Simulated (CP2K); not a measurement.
## NEXAFS of methylammonium monohydrate from linear-response TDDFT

Where do the core excitations of methylammonium monohydrate lie (N K edge), and which settings decide that?

Method: linear-response TDDFT with core-valence separation, all-electron GAPW, in CP2K 2026.2.

This is a report of a sequence of runs, with most program output left out.

## Step 1: Set-up

Bond lengths: C1–N2 1.469 Å, C1–H4 1.092 Å, C1–H5 1.092 Å, C1–H6 1.092 Å, N2–H7 1.025 Å, N2–H8 1.048 Å, N2–H9 1.025 Å, O3–H10 0.981 Å, O3–H11 0.982 Å. Angles: C1–N2–H7 112.6°, C1–N2–H8 110.7°, C1–N2–H9 112.6°, H7–N2–H8 106.0°, H7–N2–H9 108.4°, H8–N2–H9 106.0°, N2–C1–H4 107.9°, N2–C1–H5 107.9°, N2–C1–H6 107.9°, H4–C1–H5 111.0°, H4–C1–H6 111.0°, H5–C1–H6 111.0°, H10–O3–H11 99.3°.

## Step 2: Relaxing the start structure

The start structure is a rough guess, built from the bonding pattern.

File run.inp:

```
&GLOBAL
  PROJECT mol
  RUN_TYPE GEO_OPT
  PRINT_LEVEL LOW
  PREFERRED_DIAG_LIBRARY SCALAPACK
&END GLOBAL
&MOTION
  &GEO_OPT
    OPTIMIZER BFGS
    MAX_ITER 160
    MAX_FORCE 1.0E-3
    RMS_FORCE 6.0E-4
    MAX_DR 2.0E-2
    RMS_DR 1.0E-2
  &END GEO_OPT
&END MOTION
&FORCE_EVAL
  &DFT
    BASIS_SET_FILE_NAME BASIS_MOLOPT_UZH
    POTENTIAL_FILE_NAME POTENTIAL_UZH
    CHARGE 1
    &MGRID
      CUTOFF 320
      REL_CUTOFF 40
    &END MGRID
    &POISSON
      PERIODIC NONE
      PSOLVER WAVELET
    &END POISSON
    &SCF
      EPS_SCF 1.0E-6
      MAX_SCF 60
    &END SCF
    &XC
      &XC_FUNCTIONAL PBE
      &END XC_FUNCTIONAL
    &END XC
  &END DFT
  &SUBSYS
    &CELL
      ABC 11 11 11
      PERIODIC NONE
    &END CELL
    &TOPOLOGY
      &CENTER_COORDINATES
      &END CENTER_COORDINATES
    &END TOPOLOGY
    &COORD
      C     0.492900   -1.202900   -0.721900
      N    -0.237900    0.071300   -0.757100
      O    -0.303900    1.262100    1.574700
      H     1.517000   -0.994000   -0.406700
      H    -0.009800   -1.858600   -0.008400
      H     0.472000   -1.629000   -1.726600
      H    -1.221100   -0.045500   -1.022700
      H    -0.245200    0.520300    0.189600
      H     0.190300    0.753800   -1.390900
      H    -0.961700    1.201800    2.300600
      H     0.307500    1.920700    1.969400
    &END COORD
    &KIND C
      BASIS_SET TZV2P-MOLOPT-PBE-GTH-q4
      POTENTIAL GTH-PBE-q4
    &END KIND
    &KIND N
      BASIS_SET TZV2P-MOLOPT-PBE-GTH-q5
      POTENTIAL GTH-PBE-q5
    &END KIND
    &KIND O
      BASIS_SET TZV2P-MOLOPT-PBE-GTH-q6
      POTENTIAL GTH-PBE-q6
    &END KIND
    &KIND H
      BASIS_SET TZV2P-MOLOPT-PBE-GTH-q1
      POTENTIAL GTH-PBE-q1
    &END KIND
  &END SUBSYS
&END FORCE_EVAL
```

Launch:

```sh
OMP_NUM_THREADS=2 cp2k.psmp -i run.inp -o run.out
```

Run time: 71 s. Hardware: 2 threads of Arm Neoverse V2, shared host; peak memory 0.78 GiB.

The optimisation converged. Bond lengths (Å): C1–N2 1.505, C–H 1.093, N–H 1.028 to 1.065, O–H 0.974.

## Step 3: N K edge, PBEh(45%), aug-cc-pVDZ

These atoms are excited: N2 (bonded to C and 3 H, gives 1 H bond).

File run.inp:

```
&GLOBAL
  PROJECT mol
  RUN_TYPE ENERGY
  PRINT_LEVEL LOW
  PREFERRED_DIAG_LIBRARY SCALAPACK
&END GLOBAL
&FORCE_EVAL
  &DFT
    BASIS_SET_FILE_NAME EMSL_BASIS_SETS
    POTENTIAL_FILE_NAME POTENTIAL
    AUTO_BASIS RI_XAS MEDIUM
    CHARGE 1
    &MGRID
      CUTOFF 300
      REL_CUTOFF 50
      NGRIDS 5
    &END MGRID
    &QS
      METHOD GAPW
    &END QS
    &POISSON
      PERIODIC NONE
      PSOLVER WAVELET
    &END POISSON
    &SCF
      SCF_GUESS ATOMIC
      EPS_SCF 1.0E-07
      MAX_SCF 60
    &END SCF
    &XC
      &XC_FUNCTIONAL
        &HYB_GGA_XC_PBEH
          _BETA 0.45
        &END HYB_GGA_XC_PBEH
      &END XC_FUNCTIONAL
      &HF
        FRACTION 0.45
        &MEMORY
          MAX_MEMORY 4800
        &END MEMORY
      &END HF
    &END XC
    &XAS_TDP
      &DONOR_STATES
        DEFINE_EXCITED BY_INDEX
        ATOM_LIST 2
        STATE_TYPES 1s
        N_SEARCH 3
        LOCALIZE
      &END DONOR_STATES
      TAMM_DANCOFF T
      N_EXCITED 24
      GRID N 150 200
      &KERNEL
        RI_REGION 3
        &XC_FUNCTIONAL
          &HYB_GGA_XC_PBEH
            _BETA 0.45
          &END HYB_GGA_XC_PBEH
        &END XC_FUNCTIONAL
        &EXACT_EXCHANGE
          FRACTION 0.45
        &END EXACT_EXCHANGE
      &END KERNEL
    &END XAS_TDP
    &LOCALIZE
    &END LOCALIZE
  &END DFT
  &SUBSYS
    &CELL
      ABC 13 13 13
      PERIODIC NONE
    &END CELL
    &TOPOLOGY
      &CENTER_COORDINATES
      &END CENTER_COORDINATES
    &END TOPOLOGY
    &COORD
      C     0.499129   -1.221468   -0.738409
      N    -0.240348    0.089559   -0.765751
      O    -0.317053    1.306012    1.651419
      H     1.528326   -1.033679   -0.420544
      H     0.003042   -1.885218   -0.024579
      H     0.486050   -1.665157   -1.738327
      H    -1.214252   -0.046086   -1.067301
      H    -0.260829    0.559284    0.189699
      H     0.186924    0.743809   -1.433510
      H    -0.993811    1.202570    2.343990
      H     0.322822    1.950372    2.003312
    &END COORD
    &KIND C
      BASIS_SET aug-cc-pVDZ
      POTENTIAL ALL
    &END KIND
    &KIND N
      BASIS_SET aug-cc-pVDZ
      POTENTIAL ALL
    &END KIND
    &KIND O
      BASIS_SET aug-cc-pVDZ
      POTENTIAL ALL
    &END KIND
    &KIND H
      BASIS_SET aug-cc-pVDZ
      POTENTIAL ALL
    &END KIND
  &END SUBSYS
&END FORCE_EVAL
```

The job ended after 36 s (2 threads; peak memory 1.4 GiB).

141 basis functions. The leading line of an atom is its first one with 35 % of the strongest within 2.5 eV of its lowest line over the strength cut. The first lines with a strength over 0.0015, states within 0.01 eV together:

| atom | energy (eV) | states | strength, one atom |
| --- | --- | --- | --- |
| N2 (bonded to C and 3 H, gives 1 H bond) | 400.52 | 1 | 0.0110 |
|  | 401.26 | 1 | 0.0412 |
|  | 402.10 | 1 | 0.0334 |
|  | 402.60 | 1 | 0.0200 |
|  | 403.61 | 1 | 0.0124 |
|  | 403.98 | 1 | 0.0015 |
|  | 404.96 | 1 | 0.0115 |

On this uncorrected scale the thresholds (GW2X ionisation energy less its shift, from the run below) lie at N2 408.5 eV; lines above them are discretised continuum.

Broadened with Gaussians of full width 0.5 eV, alike atoms added (oscillator strength per eV; rows of zeros left out):

| E (eV) | sum |
| --- | --- |
| 400.00 | 0.001 |
| 400.25 | 0.009 |
| 400.50 | 0.021 |
| 400.75 | 0.016 |
| 401.00 | 0.037 |
| 401.25 | 0.077 |
| 401.50 | 0.043 |
| 401.75 | 0.022 |
| 402.00 | 0.056 |
| 402.25 | 0.059 |
| 402.50 | 0.045 |
| 402.75 | 0.030 |
| 403.00 | 0.007 |
| 403.25 | 0.006 |
| 403.50 | 0.021 |
| 403.75 | 0.020 |
| 404.00 | 0.007 |
| 404.25 | 0.002 |
| 404.50 | 0.002 |
| 404.75 | 0.014 |
| 405.00 | 0.025 |
| 405.25 | 0.022 |
| 405.50 | 0.023 |
| 405.75 | 0.011 |
| 406.00 | 0.003 |
| 406.25 | 0.003 |
| 406.50 | 0.007 |
| 406.75 | 0.011 |
| 407.00 | 0.009 |
| 407.25 | 0.011 |
| 407.50 | 0.022 |
| 407.75 | 0.018 |
| 408.00 | 0.004 |
| 408.25 | 0.001 |

## Step 4: GW2X correction, N K edge

Changed: GW2X switched on. The orbitals of the earlier run with this functional and basis are copied in, so most of the SCF is skipped.

run.inp, as its differences from that of step 3:

```diff
@@ -25,3 +25,3 @@
     &SCF
-      SCF_GUESS ATOMIC
+      SCF_GUESS RESTART
       EPS_SCF 1.0E-07
@@ -64,2 +64,4 @@
       &END KERNEL
+      &GW2X
+      &END GW2X
     &END XAS_TDP
```

Wall time 12 s (2 threads); peak memory 1.4 GiB.

The closing ENERGY line (-171.650 Ha) differs from the SCF total energy (-172.515 Ha); it is printed after the GW2X step and isn't used here.

Against PBEh(45%) in aug-cc-pVDZ, the leading line moves by +6.04 eV, to 407.30 eV.

| atom | GW2X shift (eV) | core ionisation energy (eV) | leading line (eV) | term value (eV) |
| --- | --- | --- | --- | --- |
| N2 | 6.03 | 414.54 | 407.30 | 7.24 |

## Step 5: Another functional, N K edge

Changed: functional from PBEh(45%) to PBEh(60%).

run.inp, as its differences from that of step 3:

```diff
@@ -32,3 +32,3 @@
         &HYB_GGA_XC_PBEH
-          _BETA 0.45
+          _BETA 0.60
         &END HYB_GGA_XC_PBEH
@@ -36,3 +36,3 @@
       &HF
-        FRACTION 0.45
+        FRACTION 0.6
         &MEMORY
@@ -57,3 +57,3 @@
           &HYB_GGA_XC_PBEH
-            _BETA 0.45
+            _BETA 0.60
           &END HYB_GGA_XC_PBEH
@@ -61,3 +61,3 @@
         &EXACT_EXCHANGE
-          FRACTION 0.45
+          FRACTION 0.6
         &END EXACT_EXCHANGE
```

Wall time 36 s (2 threads); peak memory 1.4 GiB.

For N2 the rule picks another line of the list in the two runs, so no shift is given.

## Step 6: Another basis, N K edge

Changed: basis from aug-cc-pVDZ to 6-311G**.

run.inp, as its differences from that of step 3:

```diff
@@ -91,3 +91,3 @@
     &KIND C
-      BASIS_SET aug-cc-pVDZ
+      BASIS_SET 6-311G**
       POTENTIAL ALL
@@ -95,3 +95,3 @@
     &KIND N
-      BASIS_SET aug-cc-pVDZ
+      BASIS_SET 6-311G**
       POTENTIAL ALL
@@ -99,3 +99,3 @@
     &KIND O
-      BASIS_SET aug-cc-pVDZ
+      BASIS_SET 6-311G**
       POTENTIAL ALL
@@ -103,3 +103,3 @@
     &KIND H
-      BASIS_SET aug-cc-pVDZ
+      BASIS_SET 6-311G**
       POTENTIAL ALL
```

Run time: 24 s. Hardware: 2 threads; peak memory 1.2 GiB.

Against PBEh(45%) in aug-cc-pVDZ, the leading line moves by -0.29 eV, to 400.97 eV; the strength of N2's goes from 0.0412 to 0.0456. The next line of N2 over the strength cut lies 0.91 eV higher, against 0.84.

| atom | energy (eV) | states | strength, one atom |
| --- | --- | --- | --- |
| N2 (bonded to C and 3 H, gives 1 H bond) | 400.28 | 1 | 0.0131 |
|  | 400.97 | 1 | 0.0456 |
|  | 401.88 | 1 | 0.0421 |
|  | 402.63 | 1 | 0.0264 |

## Step 7: The N K edge level by level

| level | exact exchange (%) | N2 (eV) |
| --- | --- | --- |
| PBEh(45%) | 45 | 401.26* |
| PBEh(60%) | 60 | 405.83 |
| PBEh(45%) + GW2X | 45 | 407.30* |

Leading lines; a star marks one with a weaker line over the strength cut below it.

## Step 8: What came out

| Quantity | Value |
| --- | --- |
| N 1s ionisation energy, PBEh(45%) + GW2X | N2 414.54 eV |
| N K edge, leading lines, PBEh(45%) + GW2X | N2 407.30 eV |

In words: Lines are vertical, at one geometry, with no vibrational structure. GW2X ionisation energies and lines can be off by 1 to 2 eV either way, and a good line position may hide errors that cancel. These values hold no scalar relativity, about 0.2 eV for N 1s. Rydberg lines, and the discretised continuum above threshold, depend on the basis and the box. This is one low-energy arrangement of the cluster, relaxed without a dispersion correction; others exist. The ion (charge +1) is isolated, with no counter-ion or solvent.

[Logs are printed without paths, hosts, clocks, repeated set-up lines and the standing remarks that a program may print on its own settings, such as how far it seeks lower states.]

[Hosts, paths, dates, database ids (printed as entryN), source tags and the programs' standing remarks are cut or masked in the printed files.]
